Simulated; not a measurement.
# The honeycomb AlN bilayer (AB) under a gate, part 3 of 4

How does the honeycomb AlN bilayer (AB) take up charge from its gate?

Plane-wave DFT, PBE-D3(BJ), built-in PAW.

So far. Step 6 (Gated layer, added electrons 6×10¹³ per cm²): Against the uncharged case this takes +5.49 V.

## (7) Gated layer, added electrons 10×10¹³ per cm²

File input.yaml:

```yaml
crystal:
  lattice:
    - [3.1339907617, 0.0, 0.0]
    - [-1.5669953808, 2.7141156149, 0.0]
    - [0.0, 0.0, 35.9339117793]
  atoms:
    - { symbol: "N", position: [0.6666666667, 0.3333333333, 0.4619591683] }
    - { symbol: Al, position: [0.3333333333, 0.6666666667, 0.462949008] }
    - { symbol: "N", position: [0.0, 0.0, 0.5380408317] }
    - { symbol: Al, position: [0.6666666667, 0.3333333333, 0.535832041] }
  periodic: [true, true, false]
  symmetry: { detect: true }
total_charge: -0.08506
kpoints:
  mp_grid: { grid: [54, 54, 1] }
  band_path:
    path: [[0, 0, 0], [0.5, 0, 0], [0.33333333, 0.33333333, 0], [0, 0, 0]]
    npoints: 16
hamiltonian:
  xc: pbe
  dispersion: d3bj
scf:
  occupations: { method: fermi_dirac, width: 0.02585 }
  convergence: { dr2_threshold: 1.0e-10 }
output:
  forces: true
  eigenvalues: true
  write_potential: true
  write_density: true
  volumetric_format: npy
external_charges:
  - { charge: 0, barrier: 10, axis: 3, height: 22.834, sigma: 0.25 }
  - { charge: 0.08506, axis: 3, height: 24.334, sigma: 0.5 }
```

Launch:

```sh
$ dft run input.yaml --threads 4 --pin off --max-ram 8192MiB --backend cpu --events-out ev --progress --plain --runs-dir out
```

Numbers of over 12 decimals in the logs are rounded to 6 here.

The program printed:

```text
[...]
Crystal: 4 atoms, lattice volume = 305.654 Å³
Basis set: ecut = 420 eV, 5917 PW (Γ), exchange–correlation on 48×48×486 points (8 copies of the dense FFT grid, shifted against one another)
Bands: 13, of which v1, the nominal top of the filled ones, is band 8 counted from 1 (7 counted from 0)
Symmetry: 6 space group operations
[...]
k-points: 271 of 2916 (time reversal used)
[...]
--- Band table (eV; the first three rows and the last of 271) ---
  k-point 0: bands = [... 4 lower, -3.6701, -3.6701, -3.2431, -3.2431, 0.0744, 1.7328, 2.7390, 3.2986, ... 1 higher]
  k-point 1: bands = [... 4 lower, -3.6733, -3.6342, -3.2602, -3.2456, 0.0913, 1.7386, 2.7467, 3.3056, ... 1 higher]
  k-point 2: bands = [... 4 lower, -3.6831, -3.6072, -3.3068, -3.2530, 0.1406, 1.7556, 2.7697, 3.3263, ... 1 higher]
  k-point 270: bands = [... 4 lower, -6.5102, -5.9848, -3.2237, -2.6313, 2.3247, 3.9124, 4.8919, 5.8789, ... 1 higher]
[key lines of the parts left out:]
SCF converged after 12 iterations
Free energy (F): -1847.194116 eV
Fermi energy:    0.557800 eV
```

Run time: 52 s. Hardware: 4 threads of Arm Neoverse V1, shared host; peak memory 1.3 GiB; 3.5 min of CPU time.

Running mean over a fixed 2.5 Å (it still follows the layers) of the planar mean; beyond a gate it holds the 10 eV model barrier. Table of electron's electrostatic potential energy less the Fermi level by z:

z (Å), electron's electrostatic potential energy less the Fermi level (eV) and a bar from the least value:
```
        4       2.40 ####################
        5       2.40 ####################
        6       2.40 ####################
        7       2.40 ####################
        8       2.40 ####################
        9       2.40 ####################
       10       2.40 ####################
       11       2.40 ####################
       12       2.39 ####################
       13       2.37 ####################
       14       2.18 ####################
       15      -0.07 ###############
       16      -5.69 ##
       17      -6.69 
       18      -5.77 ##
       19      -6.44 #
       20      -5.10 ####
       21       0.01 ###############
       22       2.16 ####################
       23       4.57 #########################
       24       6.88 ##############################
       25       6.70 ##############################
       26       6.50 #############################
       27       6.49 #############################
       28       6.49 #############################
       29       6.49 #############################
       30       6.49 #############################
       31       6.49 #############################
       32       6.49 #############################
```

Against the uncharged case this takes +7.90 V.

## (8) Gated layer, added electrons -1×10¹³ per cm²

Edit input.yaml of step 7 so:

```diff
@@ -12,3 +12,3 @@
   symmetry: { detect: true }
-total_charge: -0.08506
+total_charge: 0.008506
 kpoints:
@@ -32,2 +32,2 @@
   - { charge: 0, barrier: 10, axis: 3, height: 22.834, sigma: 0.25 }
-  - { charge: 0.08506, axis: 3, height: 24.334, sigma: 0.5 }
+  - { charge: -0.008506, axis: 3, height: 24.334, sigma: 0.5 }
```

The program printed:

```text
[...]
Crystal: 4 atoms, lattice volume = 305.654 Å³
Basis set: ecut = 420 eV, 5917 PW (Γ), exchange–correlation on 48×48×486 points (8 copies of the dense FFT grid, shifted against one another)
Bands: 12, of which v1, the nominal top of the filled ones, is band 8 counted from 1 (7 counted from 0)
Symmetry: 6 space group operations
[...]
k-points: 271 of 2916 (time reversal used)
[...]
--- Band table (eV; the first three rows and the last of 271) ---
  k-point 0: bands = [... 4 lower, -7.0865, -6.7798, -6.3179, -6.3179, -2.9841, -1.1875, -0.5770, -0.1011]
  k-point 1: bands = [... 4 lower, -7.0895, -6.7674, -6.3359, -6.3205, -2.9678, -1.1797, -0.5698, -0.0925]
  k-point 2: bands = [... 4 lower, -7.0987, -6.7409, -6.3872, -6.3285, -2.9203, -1.1565, -0.5481, -0.0670]
  k-point 270: bands = [... 4 lower, -9.5940, -9.1278, -6.5991, -5.6646, -0.9688, 1.1811, 1.4552, 2.4515]
[key lines of the parts left out:]
SCF converged after 15 iterations
Free energy (F): -1847.152105 eV
Fermi energy:    -5.570091 eV
```

Run time: 55 s. Hardware: 4 threads; peak memory 1.3 GiB; 3.6 min of CPU time.

Against the uncharged case this takes -1.98 V.

## (9) Gated layer, added electrons -3×10¹³ per cm²

Edit input.yaml of step 8 so:

```diff
@@ -12,3 +12,3 @@
   symmetry: { detect: true }
-total_charge: 0.008506
+total_charge: 0.025518
 kpoints:
@@ -32,2 +32,2 @@
   - { charge: 0, barrier: 10, axis: 3, height: 22.834, sigma: 0.25 }
-  - { charge: -0.008506, axis: 3, height: 24.334, sigma: 0.5 }
+  - { charge: -0.025518, axis: 3, height: 24.334, sigma: 0.5 }
```

The program printed:

```text
[...]
Crystal: 4 atoms, lattice volume = 305.654 Å³
Basis set: ecut = 420 eV, 5917 PW (Γ), exchange–correlation on 48×48×486 points (8 copies of the dense FFT grid, shifted against one another)
Bands: 12, of which v1, the nominal top of the filled ones, is band 8 counted from 1 (7 counted from 0)
Symmetry: 6 space group operations
[...]
k-points: 271 of 2916 (time reversal used)
[...]
--- Band table (eV; the first three rows and the last of 271) ---
  k-point 0: bands = [... 4 lower, -7.7835, -7.4409, -6.9982, -6.9982, -3.6457, -1.8432, -1.2528, -0.7607]
  k-point 1: bands = [... 4 lower, -7.7866, -7.4292, -7.0163, -7.0009, -3.6296, -1.8352, -1.2455, -0.7519]
  k-point 2: bands = [... 4 lower, -7.7958, -7.4034, -7.0676, -7.0088, -3.5827, -1.8114, -1.2239, -0.7259]
  k-point 270: bands = [... 4 lower, -10.2695, -9.8060, -7.2926, -6.3362, -1.6566, 0.5689, 0.7615, 1.7585]
[key lines of the parts left out:]
SCF converged after 12 iterations
Free energy (F): -1847.033587 eV
Fermi energy:    -6.272688 eV
```

Run time: 50 s. Hardware: 4 threads; peak memory 1.3 GiB; 3.3 min of CPU time.

Against the uncharged case this takes -3.37 V.

## (10) Gated layer, added electrons -6×10¹³ per cm²

Edit input.yaml of step 9 so:

```diff
@@ -12,3 +12,3 @@
   symmetry: { detect: true }
-total_charge: 0.025518
+total_charge: 0.051036
 kpoints:
@@ -27,2 +27,3 @@
   eigenvalues: true
+  dos: { projected: true, e_range: [-3, 3], de: 0.01 }
   write_potential: true
@@ -30,4 +31,5 @@
   volumetric_format: npy
+  elf: true
 external_charges:
   - { charge: 0, barrier: 10, axis: 3, height: 22.834, sigma: 0.25 }
-  - { charge: -0.025518, axis: 3, height: 24.334, sigma: 0.5 }
+  - { charge: -0.051036, axis: 3, height: 24.334, sigma: 0.5 }
```

The program printed:

```text
[...]
Crystal: 4 atoms, lattice volume = 305.654 Å³
Basis set: ecut = 420 eV, 5917 PW (Γ), exchange–correlation on 48×48×486 points (8 copies of the dense FFT grid, shifted against one another)
Bands: 12, of which v1, the nominal top of the filled ones, is band 8 counted from 1 (7 counted from 0)
Symmetry: 6 space group operations
[...]
k-points: 271 of 2916 (time reversal used)
[...]
--- Band table (eV; the first three rows and the last of 271) ---
  k-point 0: bands = [... 4 lower, -8.8407, -8.4458, -8.0313, -8.0313, -4.6560, -2.8511, -2.2830, -1.7669]
  k-point 1: bands = [... 4 lower, -8.8438, -8.4349, -8.0494, -8.0340, -4.6403, -2.8429, -2.2758, -1.7580]
  k-point 2: bands = [... 4 lower, -8.8529, -8.4099, -8.1008, -8.0419, -4.5944, -2.8185, -2.2541, -1.7315]
  k-point 270: bands = [... 4 lower, -11.2950, -10.8351, -8.3444, -7.3559, -2.7006, -0.3700, -0.2908, 0.7067]
[key lines of the parts left out:]
SCF converged after 13 iterations
Free energy (F): -1846.814615 eV
Fermi energy:    -7.314110 eV
```

Run time: 55 s. Hardware: 4 threads; peak memory 1.3 GiB; 3.6 min of CPU time.

The density of states has structure finer than the step of the table below, so its rows give means over 0.1 eV, whole bins alone (the curve runs from -3 to 1.99 eV). Peaks (eV: height): -2.56: 8.08, -2.28: 5.48, -1.41: 7.55, -0.86: 3.24, -0.82: 3.47, -0.17: 9.92, -0.04: 11.9.

Table of density of states by energy, zero at the Fermi level; means over each step:

```csv
energy (eV),density of states (states/eV a cell)
-2.9,1.24
-2.8,1.34
-2.7,1.47
-2.6,3.07
-2.5,3.56
-2.4,2.72
-2.3,3.86
-2.2,3.96
-2.1,3.06
-2.0,2.50
-1.9,2.64
-1.8,2.90
-1.7,3.00
-1.6,3.27
-1.5,2.93
-1.4,4.36
-1.3,2.77
-1.2,2.30
-1.1,2.44
-1.0,1.10
-0.9,1.95
-0.8,1.81
-0.7,1.14
-0.6,0.917
-0.5,1.05
-0.4,1.23
-0.3,1.59
-0.2,5.11
-0.1,5.96
0.0,2.20
0.1,0
```

Against the uncharged case this takes -5.47 V.

## (11) Gated layer, added electrons -10×10¹³ per cm²

Edit input.yaml of step 10 so:

```diff
@@ -12,3 +12,3 @@
   symmetry: { detect: true }
-total_charge: 0.051036
+total_charge: 0.08506
 kpoints:
@@ -34,2 +34,2 @@
   - { charge: 0, barrier: 10, axis: 3, height: 22.834, sigma: 0.25 }
-  - { charge: -0.051036, axis: 3, height: 24.334, sigma: 0.5 }
+  - { charge: -0.08506, axis: 3, height: 24.334, sigma: 0.5 }
```

The program printed:

```text
[...]
Crystal: 4 atoms, lattice volume = 305.654 Å³
Basis set: ecut = 420 eV, 5917 PW (Γ), exchange–correlation on 48×48×486 points (8 copies of the dense FFT grid, shifted against one another)
Bands: 12, of which v1, the nominal top of the filled ones, is band 8 counted from 1 (7 counted from 0)
Symmetry: 6 space group operations
[...]
k-points: 271 of 2916 (time reversal used)
[...]
--- Band table (eV; the first three rows and the last of 271) ---
  k-point 0: bands = [... 4 lower, -10.2695, -9.8076, -9.4293, -9.4293, -6.0313, -4.2300, -3.6822, -3.1357]
  k-point 1: bands = [... 4 lower, -10.2725, -9.7973, -9.4473, -9.4319, -6.0160, -4.2217, -3.6750, -3.1267]
  k-point 2: bands = [... 4 lower, -10.2816, -9.7731, -9.4988, -9.4398, -5.9714, -4.1969, -3.6533, -3.1001]
  k-point 270: bands = [... 4 lower, -12.6822, -12.2265, -9.7658, -8.7356, -4.1128, -1.7136, -1.6576, -0.7157]
[key lines of the parts left out:]
SCF converged after 14 iterations
Free energy (F): -1846.445215 eV
Fermi energy:    -8.711980 eV
```

Run time: 56 s. Hardware: 4 threads; peak memory 1.3 GiB; 3.7 min of CPU time.

The density of states has structure finer than the step of the table below, so its rows give means over 0.2 eV, whole bins alone (the curve runs from -3 to 1.99 eV). Peaks (eV: height): -2.55: 7.42, -2.29: 5.26, -1.41: 6.60, -0.89: 2.42, -0.80: 2.07, -0.16: 8.17, -0.02: 8.40.

The density of states by energy, zero at the Fermi level; means over each step:

energy (eV), density of states (states/eV a cell) and a bar:
```
     -2.8       1.36 ##########
     -2.6       2.92 ######################
     -2.4       3.06 #######################
     -2.2       3.77 ############################
     -2.0       2.53 ###################
     -1.8       2.90 #####################
     -1.6       3.05 #######################
     -1.4       3.63 ###########################
     -1.2       2.31 #################
     -1.0       1.44 ###########
     -0.8       1.67 ############
     -0.6       0.90 #######
     -0.4       1.22 #########
     -0.2       4.06 ##############################
      0.0       2.67 ####################
      0.2       0.00
```

Against the uncharged case this takes -8.29 V.

## (12) The series together

This step: plane-wave DFT, PBE-D3(BJ), built-in PAW; charging by gates.

The potential behind each gate is read from every run and counted from the uncharged case.

Voltage on the gate against the layer's Fermi level, from the uncharged case. Table of gate voltage by added electrons:

```csv
added electrons (10¹³ per cm²),gate voltage (V)
-10.00,-8.29
-6.00,-5.47
-3.00,-3.37
-1.00,-1.98
0.00,0
1.00,2.01
3.00,3.46
6.00,5.49
10.00,7.90
```

Charge step over voltage step between neighbouring densities. Table of total capacitance by added electrons:

```csv
added electrons (10¹³ per cm²),total capacitance (µF/cm²)
-8.00,2.27
-4.50,2.30
-2.00,2.30
-0.50,0.810
0.50,0.796
2.00,2.22
4.50,2.36
8.00,2.66
```

Work function of the face away from the gate. Table of work function of the far face by added electrons:

```csv
added electrons (1e13 /cm²),work function of the far face (eV)
-10.00,4.75
-6.00,4.77
-3.00,4.78
-1.00,4.77
0.00,3.48
1.00,2.23
3.00,2.28
6.00,2.34
10.00,2.40
```

By hand: 10¹³ electrons per cm² are 0.001 e/Å², which by Gauss's law end a field of 0.181 V/Å. At 10×10¹³ holes per cm² the field towards a gate is 1.810 V/Å, which over the 5 Å from the outer atoms would drop 9.05 V; the run needs 8.29 V.

## (13) The same run with other settings

This step: plane-wave DFT, PBE-D3(BJ), built-in PAW.

A run with a changed input: it repeats the earlier run at 1 × 10¹³ added electrons per cm² with scf.occupations.width from 0.02585 removed and scf.occupations.method from fermi_dirac to tetrahedron_uncorrected.

input.yaml, the sections that differ from step 11:

```yaml
total_charge: -0.008506
scf:
  occupations: { method: tetrahedron_uncorrected }
  convergence: { dr2_threshold: 1.0e-10 }
output:
  forces: true
  eigenvalues: true
  write_potential: true
  write_density: true
  volumetric_format: npy
external_charges:
  - { charge: 0, barrier: 10, axis: 3, height: 22.834, sigma: 0.25 }
  - { charge: 0.008506, axis: 3, height: 24.334, sigma: 0.5 }
# crystal, kpoints, hamiltonian: as in step 11
```

The program printed:

```text
[...]
Crystal: 4 atoms, lattice volume = 305.654 Å³
Basis set: ecut = 420 eV, 5917 PW (Γ), exchange–correlation on 48×48×486 points (8 copies of the dense FFT grid, shifted against one another)
Bands: 13, of which v1, the nominal top of the filled ones, is band 8 counted from 1 (7 counted from 0)
Symmetry: 6 space group operations
[...]
k-points: 271 of 2916 (time reversal used)
[...]
SCF iter   1: F=—  HF=-1853.739903 eV  |F-HF|=—  |Δ(HF+E_count)|=         —  Δρ=7.33e-2  dr2=2.18e1  ethr=3.10e-3  ⟨swp⟩=15.1  Hψ=44422  notcnv=0
[...]
SCF iter  14: F=-1847.226470 eV  HF=-1847.226470 eV  |F-HF|=4.41e-11  |Δ(HF+E_count)|=  1.39e-10  Δρ=7.10e-8  dr2=5.63e-11  ethr=1.00e-12  ⟨swp⟩=16.4  Hψ=45857  notcnv=0
SCF 1 converged in 14 iterations: F = -1847.226470 eV  dr2 = 5.63e-11
[...]
SCF converged after 14 iterations
Free energy (F): -1847.226470 eV
[...]
Internal energy: -1847.226470 eV  (E = F + TS)
E sigma→0 (E₀):  -1847.226470 eV
Fermi energy:    -2.298643 eV
[...]
--- Forces (eV/Å), atoms and charges each counted from 1 ---
  atom   1  N     -0.00000000    -0.00000000     0.03648114
  atom   2  Al     0.00000000     0.00000000    -0.03921692
  atom   3  N     -0.00000000    -0.00000000     0.06116772
  atom   4  Al     0.00000000     0.00000000    -0.06565667
  external charge   1     0.00000000     0.00000000     0.00799880
  external charge   2     0.00000000     0.00000000    -0.00076897
  max |Σ_I F_I| component, the external charges' with the atoms': 5.10e-6 eV/Å
--- Band table (eV; the first three rows and the last of 271) ---
  k-point 0: bands = [... 4 lower, -6.4130, -6.1640, -5.6996, -5.6996, -2.3576, -0.5828, 0.0760, 0.5382, ... 1 higher]
  k-point 1: bands = [... 4 lower, -6.4161, -6.1502, -5.7175, -5.7023, -2.3411, -0.5753, 0.0834, 0.5465, ... 1 higher]
  k-point 2: bands = [... 4 lower, -6.4253, -6.1227, -5.7681, -5.7102, -2.2927, -0.5531, 0.1052, 0.5710, ... 1 higher]
  k-point 270: bands = [... 4 lower, -8.9761, -8.5027, -5.9331, -5.0544, -0.3156, 1.7369, 2.1305, 3.1280, ... 1 higher]
```

Run time: 47 s. Hardware: 4 threads; peak memory 1.3 GiB; 3.1 min of CPU time.

Numbers from this step:

```yaml
potential_beyond_the_upper_barrier_and_gate_less_the_barrier_from_the_fermi_level: 2.371 eV
```

Electronic bands along the path, in eV, zero at the Fermi level:

```csv
point,band 5,band 6,band 7,band 8,band 9,band 10,band 11,band 12
Γ,-4.11,-3.87,-3.40,-3.40,-0.06,1.72,2.37,2.84
halfway,-5.24,-4.54,-3.77,-3.17,1.58,2.55,3.42,3.72
M,-4.91,-4.11,-4.10,-2.92,1.32,2.68,4.04,4.30
halfway,-5.83,-5.06,-3.88,-2.82,1.75,3.34,4.59,4.88
K,-6.68,-6.20,-3.63,-2.76,1.98,4.04,4.43,5.43
halfway,-5.23,-4.86,-4.22,-3.02,2.01,2.82,3.52,3.97
Γ,-4.11,-3.87,-3.40,-3.40,-0.06,1.72,2.37,2.84
```

Force by atom:

```csv
atom,x (eV/Å),y (eV/Å),z (eV/Å),size
N1,0.0000,0.0000,0.0365,0.0365
Al2,0.0000,0.0000,-0.0392,0.0392
N3,0.0000,0.0000,0.0612,0.0612
Al4,0.0000,0.0000,-0.0657,0.0657
```

```csv
quantity,this run,earlier run,difference
"potential beyond the upper barrier and gate, less the barrier, from the Fermi level (eV)",2.371,2.379,-0.0072
```

Nothing in the table moves by 0.01 in its unit. The run took 14 SCF cycles against 13.

Of the bands kept, 1 crosses the Fermi level on this path.

[end of part 3 of 4]

[Logs are printed without paths, hosts, clocks, repeated set-up lines and the standing remarks that a program may print on its own settings, such as how far it seeks lower states.]

[Hosts, paths, dates, database ids (printed as entryN), source tags and the programs' standing remarks are cut or masked in the printed files.]

[Maps of the electrostatic potential energy from the program leave out the sawtooth potential of an applied field or a dipole correction, so their vacuum need not be flat; planar profiles and work functions include it.]
